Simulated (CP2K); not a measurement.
## Core excitations of acrylic acid

Aim: the absorption lines of gas-phase acrylic acid (O K edge), atom by atom, and how they depend on functional, basis and the core-level correction.

Calculated with CP2K 2026.2; linear-response TDDFT with core-valence separation, all-electron GAPW.

This is a report of a sequence of runs, with most program output left out.

## 1. The structure

Bond lengths: C1–C2 1.339 Å, C2–C3 1.469 Å, C3–O4 1.342 Å, C3–O5 1.215 Å, C1–H6 1.087 Å, C1–H7 1.085 Å, C2–H8 1.083 Å, O4–H9 0.980 Å. Angles: C1–C2–C3 120.6°, C1–C2–H8 121.8°, C3–C2–H8 117.6°, C2–C1–H6 121.6°, C2–C1–H7 120.8°, H6–C1–H7 117.6°, C2–C3–O4 110.0°, C2–C3–O5 127.6°, O4–C3–O5 122.4°, C3–O4–H9 103.6°.

## 2. Relaxing the start structure

The start structure is a rough guess, built from the bonding pattern.

Contents of run.inp:

```
&GLOBAL
  PROJECT mol
  RUN_TYPE GEO_OPT
  PRINT_LEVEL LOW
  PREFERRED_DIAG_LIBRARY SCALAPACK
&END GLOBAL
&MOTION
  &GEO_OPT
    OPTIMIZER BFGS
    MAX_ITER 60
    MAX_FORCE 6.0E-4
    MAX_DR 6.0E-3
    RMS_DR 3.0E-3
  &END GEO_OPT
&END MOTION
&FORCE_EVAL
  &DFT
    BASIS_SET_FILE_NAME BASIS_MOLOPT_UZH
    POTENTIAL_FILE_NAME POTENTIAL_UZH
    CHARGE 0
    &MGRID
      CUTOFF 320
      REL_CUTOFF 40
    &END MGRID
    &SCF
      EPS_SCF 1.0E-6
      MAX_SCF 60
    &END SCF
    &XC
      &XC_FUNCTIONAL PBE
      &END XC_FUNCTIONAL
    &END XC
  &END DFT
  &SUBSYS
    &CELL
      ABC 13 13 13
      PERIODIC XYZ
    &END CELL
    &TOPOLOGY
      &CENTER_COORDINATES
      &END CENTER_COORDINATES
    &END TOPOLOGY
    &COORD
      C    -1.552600   -0.200000   -0.225100
      C    -0.446500    0.369000    0.269700
      C     0.882400   -0.150800   -0.079500
      O     1.834100    0.573100    0.530000
      O     1.144100   -1.090400   -0.804800
      H    -1.502300   -1.055500   -0.893700
      H    -2.535200    0.181600    0.031000
      H    -0.492300    1.221300    0.936100
      H     2.668400    0.151800    0.236300
    &END COORD
    &KIND C
      BASIS_SET TZV2P-MOLOPT-PBE-GTH-q4
      POTENTIAL GTH-PBE-q4
    &END KIND
    &KIND O
      BASIS_SET TZV2P-MOLOPT-PBE-GTH-q6
      POTENTIAL GTH-PBE-q6
    &END KIND
    &KIND H
      BASIS_SET TZV2P-MOLOPT-PBE-GTH-q1
      POTENTIAL GTH-PBE-q1
    &END KIND
  &END SUBSYS
&END FORCE_EVAL
```

Command:

```
> OMP_NUM_THREADS=2 cp2k.psmp -i run.inp -o run.out
```

It took 2.9 min on 2 threads of Arm Neoverse V2, shared host; peak memory 1.1 GiB.

The optimisation converged. Bond lengths (Å): C1–C2 1.338, C2–C3 1.483, C3–O4 1.380, C3–O5 1.223, C–H 1.089, O–H 0.980.

## 3. O K edge, PBEh(45%), aug-cc-pVDZ

One atom of each bonding pattern is excited: O4 (bonded to C and H) and O5 (bonded to C).

Contents of run.inp:

```
&GLOBAL
  PROJECT mol
  RUN_TYPE ENERGY
  PRINT_LEVEL LOW
  PREFERRED_DIAG_LIBRARY SCALAPACK
&END GLOBAL
&FORCE_EVAL
  &DFT
    BASIS_SET_FILE_NAME EMSL_BASIS_SETS
    POTENTIAL_FILE_NAME POTENTIAL
    AUTO_BASIS RI_XAS MEDIUM
    CHARGE 0
    &MGRID
      CUTOFF 300
      REL_CUTOFF 50
      NGRIDS 5
    &END MGRID
    &QS
      METHOD GAPW
    &END QS
    &POISSON
      PERIODIC NONE
      PSOLVER WAVELET
    &END POISSON
    &SCF
      SCF_GUESS ATOMIC
      EPS_SCF 1.0E-07
      MAX_SCF 60
    &END SCF
    &XC
      &XC_FUNCTIONAL
        &HYB_GGA_XC_PBEH
          _BETA 0.45
        &END HYB_GGA_XC_PBEH
      &END XC_FUNCTIONAL
      &HF
        FRACTION 0.45
        &MEMORY
          MAX_MEMORY 3600
        &END MEMORY
      &END HF
    &END XC
    &XAS_TDP
      &DONOR_STATES
        DEFINE_EXCITED BY_INDEX
        ATOM_LIST 4 5
        STATE_TYPES 1s 1s
        N_SEARCH 5
        LOCALIZE
      &END DONOR_STATES
      TAMM_DANCOFF T
      N_EXCITED 30
      GRID O 150 200
      &KERNEL
        RI_REGION 3
        &XC_FUNCTIONAL
          &HYB_GGA_XC_PBEH
            _BETA 0.45
          &END HYB_GGA_XC_PBEH
        &END XC_FUNCTIONAL
        &EXACT_EXCHANGE
          FRACTION 0.45
        &END EXACT_EXCHANGE
      &END KERNEL
    &END XAS_TDP
    &LOCALIZE
    &END LOCALIZE
  &END DFT
  &SUBSYS
    &CELL
      ABC 14 14 14
      PERIODIC NONE
    &END CELL
    &TOPOLOGY
      &CENTER_COORDINATES
      &END CENTER_COORDINATES
    &END TOPOLOGY
    &COORD
      C    -1.568679   -0.209317   -0.238532
      C    -0.465844    0.359558    0.262311
      C     0.883619   -0.153822   -0.074509
      O     1.861190    0.595978    0.546803
      O     1.143836   -1.106103   -0.797281
      H    -1.493175   -1.067479   -0.907001
      H    -2.560062    0.169531    0.006970
      H    -0.510884    1.218955    0.930957
      H     2.710000    0.192698    0.270281
    &END COORD
    &KIND C
      BASIS_SET aug-cc-pVDZ
      POTENTIAL ALL
    &END KIND
    &KIND O
      BASIS_SET aug-cc-pVDZ
      POTENTIAL ALL
    &END KIND
    &KIND H
      BASIS_SET aug-cc-pVDZ
      POTENTIAL ALL
    &END KIND
  &END SUBSYS
&END FORCE_EVAL
```

The job ended after 67 s (2 threads; peak memory 1.8 GiB).

151 basis functions. The leading line of an atom is its first one with 35 % of the strongest within 2.5 eV of its lowest line over the strength cut. The first lines with a strength over 0.0015, states within 0.01 eV together:

```
                  atom  energy (eV)  states  strength, one atom
O4 (bonded to C and H)       530.01       1              0.0134
                             531.42       1              0.0205
                             533.31       1              0.0048
                             533.94       1              0.0161
                             533.96       1              0.0042
                             534.06       1              0.0025
                             534.34       1              0.0043
      O5 (bonded to C)       527.03       1              0.0337
                             531.16       1              0.0018
                             531.88       1              0.0029
                             531.94       1              0.0069
                             533.63       1              0.0025
                             533.99       1              0.0043
                             534.32       1              0.0016
```

On this uncorrected scale the thresholds (GW2X ionisation energy less its shift, from the run below) lie at O4 534.5 and O5 533.0 eV; lines above them are discretised continuum.

Broadened with Gaussians of full width 0.5 eV, alike atoms added (oscillator strength per eV; rows of zeros left out):

```csv
E (eV),sum,O4,O5
526.50,0.003,0.000,0.003
526.75,0.027,0.000,0.027
527.00,0.062,0.000,0.062
527.25,0.037,0.000,0.037
527.50,0.005,0.000,0.005
529.50,0.001,0.001,0.000
529.75,0.012,0.012,0.000
530.00,0.025,0.025,0.000
530.25,0.014,0.014,0.000
530.50,0.002,0.002,0.000
530.75,0.001,0.000,0.001
531.00,0.008,0.005,0.003
531.25,0.031,0.028,0.003
531.50,0.039,0.036,0.004
531.75,0.025,0.012,0.013
532.00,0.018,0.001,0.017
532.25,0.007,0.000,0.007
532.50,0.002,0.000,0.002
532.75,0.003,0.000,0.002
533.00,0.006,0.003,0.003
533.25,0.011,0.009,0.002
533.50,0.015,0.010,0.005
533.75,0.037,0.028,0.009
534.00,0.055,0.044,0.011
534.25,0.034,0.026,0.008
534.50,0.021,0.016,0.005
534.75,0.024,0.020,0.004
535.00,0.027,0.025,0.002
535.25,0.026,0.019,0.007
535.50,0.034,0.014,0.020
535.75,0.029,0.010,0.019
536.00,0.026,0.012,0.014
536.25,0.022,0.011,0.010
536.50,0.012,0.006,0.006
536.75,0.013,0.004,0.009
537.00,0.026,0.011,0.016
537.25,0.040,0.018,0.022
537.50,0.034,0.015,0.019
537.75,0.025,0.009,0.017
538.00,0.025,0.007,0.018
538.25,0.017,0.005,0.012
538.50,0.010,0.005,0.005
538.75,0.005,0.004,0.001
539.00,0.008,0.005,0.003
539.25,0.015,0.006,0.009
```

## 4. GW2X correction, O K edge

Changed: GW2X switched on. The orbitals of the earlier run with this functional and basis are copied in, so most of the SCF is skipped.

Changes to run.inp since step 3:

```diff
@@ -25,3 +25,3 @@
     &SCF
-      SCF_GUESS ATOMIC
+      SCF_GUESS RESTART
       EPS_SCF 1.0E-07
@@ -64,2 +64,4 @@
       &END KERNEL
+      &GW2X
+      &END GW2X
     &END XAS_TDP
```

Run time: 18 s. Hardware: 2 threads; peak memory 1.8 GiB; 30 s of CPU time.

The closing ENERGY line (-265.679 Ha) differs from the SCF total energy (-266.915 Ha); it is printed after the GW2X step and isn't used here.

Against PBEh(45%) in aug-cc-pVDZ, the leading lines move by +5.23 eV (O4, to 535.24) and +4.80 eV (O5, to 531.83).

```
atom  GW2X shift (eV)  core ionisation energy (eV)  leading line (eV)  term value (eV)
  O4             5.22                       539.77             535.24             4.53
  O5             4.80                       537.79             531.83             5.96
```

## 5. Another functional, O K edge

Changed: functional from PBEh(45%) to PBE0.

Changes to run.inp since step 3:

```diff
@@ -32,3 +32,2 @@
         &HYB_GGA_XC_PBEH
-          _BETA 0.45
         &END HYB_GGA_XC_PBEH
@@ -36,3 +35,3 @@
       &HF
-        FRACTION 0.45
+        FRACTION 0.25
         &MEMORY
@@ -57,3 +56,2 @@
           &HYB_GGA_XC_PBEH
-            _BETA 0.45
           &END HYB_GGA_XC_PBEH
@@ -61,3 +59,3 @@
         &EXACT_EXCHANGE
-          FRACTION 0.45
+          FRACTION 0.25
         &END EXACT_EXCHANGE
```

Run time: 63 s. Hardware: 2 threads; peak memory 1.8 GiB; 1.7 min of CPU time.

Against PBEh(45%) in aug-cc-pVDZ, the leading lines move by -8.96 eV (O4, to 521.05) and -8.11 eV (O5, to 518.92); the strength of O4's goes from 0.0134 to 0.0095. The next line of O4 over the strength cut lies 1.90 eV higher, against 1.41.

## 6. Another basis, O K edge

Changed: basis from aug-cc-pVDZ to pc-1.

Changes to run.inp since step 3:

```diff
@@ -89,3 +89,3 @@
     &KIND C
-      BASIS_SET aug-cc-pVDZ
+      BASIS_SET pc-1
       POTENTIAL ALL
@@ -93,3 +93,3 @@
     &KIND O
-      BASIS_SET aug-cc-pVDZ
+      BASIS_SET pc-1
       POTENTIAL ALL
@@ -97,3 +97,3 @@
     &KIND H
-      BASIS_SET aug-cc-pVDZ
+      BASIS_SET pc-1
       POTENTIAL ALL
```

The job ended after 42 s (2 threads; peak memory 1.5 GiB).

Against PBEh(45%) in aug-cc-pVDZ, the leading lines move by -0.64 eV (O4, to 529.37) and -0.70 eV (O5, to 526.33); the strength of O4's goes from 0.0134 to 0.0139. The next line of O4 over the strength cut lies 1.65 eV higher, against 1.41.

```
                  atom  energy (eV)  states  strength, one atom
O4 (bonded to C and H)       529.37       1              0.0139
                             531.02       1              0.0271
                             533.56       1              0.0040
                             533.93       1              0.0357
      O5 (bonded to C)       526.33       1              0.0356
                             531.49       1              0.0067
                             531.83       1              0.0046
                             532.75       1              0.0057
```

## 7. Full TDDFT, O K edge

Changed: the Tamm–Dancoff approximation dropped. The orbitals of the earlier run with this functional and basis are copied in, so most of the SCF is skipped.

Changes to run.inp since step 3:

```diff
@@ -25,3 +25,3 @@
     &SCF
-      SCF_GUESS ATOMIC
+      SCF_GUESS RESTART
       EPS_SCF 1.0E-07
@@ -50,3 +50,3 @@
       &END DONOR_STATES
-      TAMM_DANCOFF T
+      TAMM_DANCOFF F
       N_EXCITED 30
```

It took 17 s on 2 threads; peak memory 1.8 GiB.

Against PBEh(45%) in aug-cc-pVDZ, the leading lines stay where they were.

## 8. The O K edge level by level

| level | exact exchange (%) | O4 (eV) | O5 (eV) |
| --- | --- | --- | --- |
| PBE0 | 25 | 521.05 | 518.92 |
| PBEh(45%) | 45 | 530.01 | 527.03 |
| PBEh(45%) + GW2X | 45 | 535.24 | 531.83 |

Leading lines.

## 9. What came out

```
O 1s ionisation energy, PBEh(45%) + GW2X  : O4 539.77 and O5 537.79 eV
O K edge, leading lines, PBEh(45%) + GW2X : O4 535.24 eV and O5 531.83 eV
```

In words: At the O K edge the leading line of O4 moves from 521.0 eV (PBE0) to 530.0 eV (PBEh(45%)); with GW2X it lies at 535.2 eV (PBEh(45%)). At PBEh(45%) + GW2X the leading lines run from O5 (bonded to C) to O4 (bonded to C and H) over 3.41 eV. Lines are vertical, at one geometry, with no vibrational structure. GW2X ionisation energies and lines can be off by 1 to 2 eV either way, and a good line position may hide errors that cancel. These values hold no scalar relativity, about 0.4 eV for O 1s. Rydberg lines, and the discretised continuum above threshold, depend on the basis and the box.

[Logs are printed without paths, hosts, clocks, repeated set-up lines and the standing remarks that a program may print on its own settings, such as how far it seeks lower states.]

[Hosts, paths, dates, database ids (printed as entryN), source tags and the programs' standing remarks are cut or masked in the printed files.]
